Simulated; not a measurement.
# Calculated records

**1T-VSSe bilayer (like faces together) in a perpendicular field**

The cell holds 6 atoms: 2 Se, 2 V and 2 S. Its edges and angles: a = 3.204 Å, b = 3.204 Å, c = 26.907 Å, α = 90.0°, β = 90.0°, γ = 120.0°. Regions: layer 1: 1T-VSSe, 3 atoms (1 Se, 1 V and 1 S); layer 2: 1T-VSSe, 3 atoms (1 Se, 1 V and 1 S). Vacuum lies along c.

```xyz
6
Lattice="3.2037 0.0000 0.0000 -1.6019 2.7745 0.0000 0.0000 0.0000 26.9074" Properties=species:S:1:pos:R:3
Se    1.6019    0.9248    9.0000
V     0.0000    0.0000   10.6497
S     0.0000    1.8497   12.0599
Se    0.0000    0.0000   17.9074
V     0.0000    1.8497   16.2587
S     1.6019    0.9248   14.8457
```

| Property | Result |
| --- | --- |
| method | plane-wave DFT, PBE-D3(BJ), built-in PAW (and 2 further levels or steps) |
| program | unnamed code |
| settings of one run | cutoff 420 eV, 18×18×1 k-mesh, smearing width 0.05 eV, 2 layers, stack 1T-VSSe bilayer (like faces together), PAW set soft 2 |
| cost | 11 runs, 3.5 min in all on 4 threads of Intel Xeon 6975P-C (Granite Rapids), shared host (the runs of this entry) |
| notes | The program’s warnings: xc potential rough in thin density. The first relaxation ran with spin and lost its moment, and the later runs have none; other magnetic states were not tried. Spin-orbit coupling is left out. |
| gap without field | none |
| work function, upper face | 4.90 eV |
| equivalent conductor thickness, atoms held | 11.2 Å |
| equivalent conductor thickness, atoms relaxed | 11.2 Å |

The induced dipole equals that of a perfect conductor 11.22 Å thick, while the outer atoms lie 8.91 Å apart. There is no gap over 0.03 eV, with or without the field.

[Logs are printed without paths, hosts, clocks, repeated set-up lines and the standing remarks that a program may print on its own settings, such as how far it seeks lower states.]

[Hosts, paths, dates, database ids (printed as entryN), source tags and the programs' standing remarks are cut or masked in the printed files.]

[Maps of the electrostatic potential energy from the program leave out the sawtooth potential of an applied field or a dipole correction, so their vacuum need not be flat; planar profiles and work functions include it.]
